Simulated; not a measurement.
# Ionisation potential and electron affinity of PtSe2 (1T monolayer), part 2 of 2

Aim: where the band edges of PtSe2 (1T monolayer) lie below the vacuum, level by level.

Density functionals and G0W0, plane waves, PAW, Coulomb interaction cut off across the vacuum. Known limits of the many-body steps: not at the basis limit; coarse mesh for a sheet; no spin polarisation; d states lean on the start; no spin-orbit coupling.

So far. Step 5 (PBE0, 6×6×1 mesh): The gap stands +1.18 eV against PBE, and the valence top moves to Γ. Step 6 (G0W0@PBE, 173 bands, 6×6×1 mesh): The gap on the mesh goes from 1.67 eV to 2.39 eV, a correction of +0.72 eV. Between the two edge states, bare exchange in place of the xc potential would open the gap by 4.58 eV, and correlation takes back 3.85 eV. The start differs from the 1.41 eV found before because this mesh misses an edge.

### Step 7. G0W0@PBE, 446 bands, 6×6×1 mesh

Level of this step: G0W0 on PBE, plane waves, PAW.

Bands and screening cutoff are moved together, since each hides the error of the other.

input.yaml

```yaml
crystal:
  lattice:
    - [3.7504907858, 0.0, 0.0]
    - [-1.8752453929, 3.2480202972, 0.0]
    - [0.0, 0.0, 28.4]
  atoms:
    - { symbol: Pt, position: [0.0, 0.0, 0.5] }
    - { symbol: Se, position: [0.3333333333, 0.6666666667, 0.5459659458] }
    - { symbol: Se, position: [0.6666666667, 0.3333333333, 0.4540340542] }
  periodic: [true, true, false]
kpoints:
  mp_grid: { grid: [6, 6, 1] }
hamiltonian:
  xc: pbe
scf:
  occupations: { method: fixed }
gw:
  n_empty_bands: 421
  ecut_chi: 66.0
  qp_bands: [v2, c2]
  qp_kpoints: band_edges
  screening: { model: contour_deformation }
```

On the command line:

```
dft run input.yaml --threads 3 --pin off --max-ram 92160MiB --backend cuda --events-out ev --progress --plain --runs-dir out --devices 1 --max-vram 13GiB
```

Numbers of over 12 decimals in the logs are rounded to 6 here.

What it wrote:

```text
GPUs: using 1 of 1 available (devices: 1).
[...]
GPU FFT provider: cuFFT
GPU libraries: cuBLAS 13.8.2, cuFFT 12.4.0, cuSOLVER 12.3.4
Crystal: 3 atoms, lattice volume = 345.959 Å³
Basis set: ecut = 420 eV, 6803 PW (Γ)
Bands: 30, of which v1, the nominal top of the filled ones, is band 25 counted from 1 (24 counted from 0)
Symmetry: 12 space group operations
[...]
k-points: 7 of 36
[...]
1    27     -3.0912   -16.3841    -2.9704   -19.9503  0.6881    -2.4666    -2.4952  root
[...]
6    24     -6.6770   -25.1476     3.4833   -21.3767  0.6841    -6.9692    -6.9647  root
     6    25     -6.6770   -25.1476     3.4833   -21.3767  0.6841    -6.9692    -6.9647  root
     6    26     -3.9179   -15.7898    -2.8387   -19.1964  0.7064    -3.3351    -3.3500  root
     6    27     -3.9179   -15.7898    -2.8387   -19.1964  0.7064    -3.3351    -3.3500  root
[key lines of the parts left out:]
SCF converged after 6 iterations
Free energy (F): -23462.358992 eV
Fermi energy:    -5.746598 eV
```

The job ended after 23 s (1 × NVIDIA H100 80GB HBM3 (shared by 6 runs) with 3 threads of AMD EPYC 7R13 (Zen 3), shared host; peak memory 1.7 GiB; 33 s of CPU time).

This step gave:

| Property | Result |
| --- | --- |
| bands summed | 446 |
| plane waves in the screening matrix | 451 |
| G0W0 gap on the mesh | 2.488 eV |
| k of the valence top | 0, 0, 0 |
| k of the conduction bottom | 0, 0.1667, 0 |
| starting gap on the mesh | 1.672 eV |
| least direct G0W0 gap on the computed points | 2.564 eV |

Against the run with 6×6×1 mesh, 148 empty bands, screening to 33 eV, the gap moves by +0.09 eV.

### Step 8. G0W0@PBE, 931 bands, 6×6×1 mesh

Edit input.yaml of step 7 so:

```diff
@@ -16,5 +16,6 @@
   occupations: { method: fixed }
+  convergence: { dr2_threshold: 1.0e-10 }
 gw:
-  n_empty_bands: 421
-  ecut_chi: 66.0
+  n_empty_bands: 906
+  ecut_chi: 110.0
   qp_bands: [v2, c2]
```

What it wrote:

```text
GPUs: using 1 of 1 available (devices: 1).
[...]
GPU FFT provider: cuFFT
GPU libraries: cuBLAS 13.8.2, cuFFT 12.4.0, cuSOLVER 12.3.4
Crystal: 3 atoms, lattice volume = 345.959 Å³
Basis set: ecut = 420 eV, 6803 PW (Γ)
Bands: 30, of which v1, the nominal top of the filled ones, is band 25 counted from 1 (24 counted from 0)
Symmetry: 12 space group operations
[...]
k-points: 7 of 36
[...]
1    27     -3.0911   -16.3841    -3.1709   -19.9503  0.6855    -2.6854    -2.6957  root
[...]
6    24     -6.6769   -25.1476     3.2829   -21.3767  0.6820    -7.1791    -7.1649  root
     6    25     -6.6769   -25.1476     3.2829   -21.3767  0.6820    -7.1791    -7.1649  root
     6    26     -3.9178   -15.7898    -3.0236   -19.1964  0.7042    -3.5287    -3.5349  root
     6    27     -3.9178   -15.7898    -3.0236   -19.1964  0.7042    -3.5287    -3.5349  root
[key lines of the parts left out:]
SCF converged after 9 iterations
Free energy (F): -23462.358992 eV
Fermi energy:    -5.746493 eV
```

The job ended after 46 s (1 × NVIDIA H100 80GB HBM3 (shared by 6 runs) with 3 threads; peak memory 2.8 GiB).

Numbers from this step:

```yaml
bands_summed: 931
plane_waves_in_the_screening_matrix: 919
g0w0_gap_on_the_mesh: 2.565 eV
k_of_the_valence_top: 0, 0, 0
k_of_the_conduction_bottom: 0, 0.1667, 0
starting_gap_on_the_mesh: 1.672 eV
least_direct_g0w0_gap_on_the_computed_points: 2.631 eV
```

Against the run with 6×6×1 mesh, 421 empty bands, screening to 66 eV, the gap moves by +0.08 eV.

### Step 9. G0W0@PBE, 1690 bands, 6×6×1 mesh

Edit input.yaml of step 8 so:

```diff
@@ -16,6 +16,5 @@
   occupations: { method: fixed }
-  convergence: { dr2_threshold: 1.0e-10 }
 gw:
-  n_empty_bands: 906
-  ecut_chi: 110.0
+  n_empty_bands: 1665
+  ecut_chi: 165.0
   qp_bands: [v2, c2]
```

What it wrote:

```text
GPUs: using 1 of 1 available (devices: 1).
[...]
GPU FFT provider: cuFFT
GPU libraries: cuBLAS 13.8.2, cuFFT 12.4.0, cuSOLVER 12.3.4
Crystal: 3 atoms, lattice volume = 345.959 Å³
Basis set: ecut = 420 eV, 6803 PW (Γ)
Bands: 30, of which v1, the nominal top of the filled ones, is band 25 counted from 1 (24 counted from 0)
Symmetry: 12 space group operations
[...]
k-points: 7 of 36
[...]
1    27     -3.0912   -16.3841    -3.3008   -19.9503  0.6840    -2.8214    -2.8257  root
[...]
6    24     -6.6770   -25.1476     3.1676   -21.3767  0.6811    -7.3037    -7.2804  root
     6    25     -6.6770   -25.1476     3.1676   -21.3767  0.6811    -7.3037    -7.2804  root
     6    26     -3.9179   -15.7898    -3.1419   -19.1964  0.7028    -3.6505    -3.6533  root
     6    27     -3.9179   -15.7898    -3.1419   -19.1964  0.7028    -3.6505    -3.6533  root
[key lines of the parts left out:]
SCF converged after 6 iterations
Free energy (F): -23462.358992 eV
Fermi energy:    -5.746598 eV
```

Elapsed: 2 min, on 1 × NVIDIA H100 80GB HBM3 (shared by 6 runs) with 3 threads; peak memory 5.5 GiB; 3.1 min of CPU time.

Numbers from this step:

```yaml
bands_summed: 1690
plane_waves_in_the_screening_matrix: 1619
g0w0_gap_on_the_mesh: 2.583 eV
k_of_the_valence_top: 0.1667, 0.1667, 0
k_of_the_conduction_bottom: 0, 0.1667, 0
starting_gap_on_the_mesh: 1.672 eV
least_direct_g0w0_gap_on_the_computed_points: 2.648 eV
```

Against the run with 6×6×1 mesh, 906 empty bands, screening to 110 eV, the gap moves by +0.018 eV.

### Step 10. Edges on one scale

Energies in eV below the vacuum level of the top face. Times are wall times on 1 × NVIDIA H100 80GB HBM3 (shared by 6 runs) with 3 threads of AMD EPYC 7R13 (Zen 3), shared host, good to a factor of about two.

```tsv
level	mesh	ionisation potential	electron affinity	difference	time
PBE	6×6×1	5.74	4.33	1.41	9.6 s
r2SCAN	9×9×1	6.03	4.43	1.60	15 s
HSE06	6×6×1	6.21	4.24	1.97	38 s
PBE0	6×6×1	6.54	3.95	2.59	31 s
G0W0@PBE, 173 bands	6×6×1	5.66	3.27	2.39	15 s
G0W0@PBE, 446 bands	6×6×1	6.02	3.53	2.49	23 s
G0W0@PBE, 931 bands	6×6×1	6.28	3.72	2.57	46 s
G0W0@PBE, 1690 bands	6×6×1	6.42	3.84	2.58	2 min
```

### Step 11. Summary of results

```yaml
pbe: IP 5.74 eV, EA 4.33 eV
r2scan: IP 6.03 eV, EA 4.43 eV
hse06: IP 6.21 eV, EA 4.24 eV
pbe0: IP 6.54 eV, EA 3.95 eV
g0w0_pbe_1690_bands_short_of_the_band_limit: IP 6.42 eV, EA 3.84 eV
estimated_g0w0_limit: IP 6.59 eV, EA 3.98 eV
known_limits: not at the basis limit; coarse mesh for a sheet; no spin polarisation; d states lean on the start; no spin-orbit coupling
```

**Reading.** From 173 to 1690 bands the ionisation potential grows by +0.76 eV while the gap changes by +0.19 eV. A line in one over the bands estimates limits of 6.59 eV and 3.98 eV; the pair below gives 6.52 eV for the first, so the estimate is still climbing and is likely low. The 6×6×1 mesh misses a band edge: over a band path and the mesh of a run apart the PBE gap is 1.41 eV, so the G0W0 gap over the zone may lie about 0.26 eV below its value on the mesh. Absolute G0W0 levels, the valence edge above all, usually converge more slowly with bands than the gap, and all values hold for this one mesh. The mesh in the plane is coarse for a sheet; gap and any exciton binding can still move on denser ones. The runs have no spin polarisation. For a closed low-spin shell that is the natural state; where a d or f shell is open it is a constraint, and the gap is then not the crystal's own. With d states at the gap, one-shot GW leans hard on its start. The many-body steps are scalar-relativistic: spin-orbit coupling is not in them.

[Paths, hosts, dates, memory and timing lines, banners, echoed tables and standing remarks are left out of the program output.]

[Logs are printed without paths, hosts, clocks, repeated set-up lines and the standing remarks that a program may print on its own settings, such as how far it seeks lower states.]

[Runs of the session that timed out or met a known fault of the program may be left out.]

[Cells called generated may have been cut or substituted from an entry of the Crystallography Open Database or the Materials Project.]

[Hosts, paths, dates, database ids (printed as entryN), source tags and the programs' standing remarks are cut or masked in the printed files.]
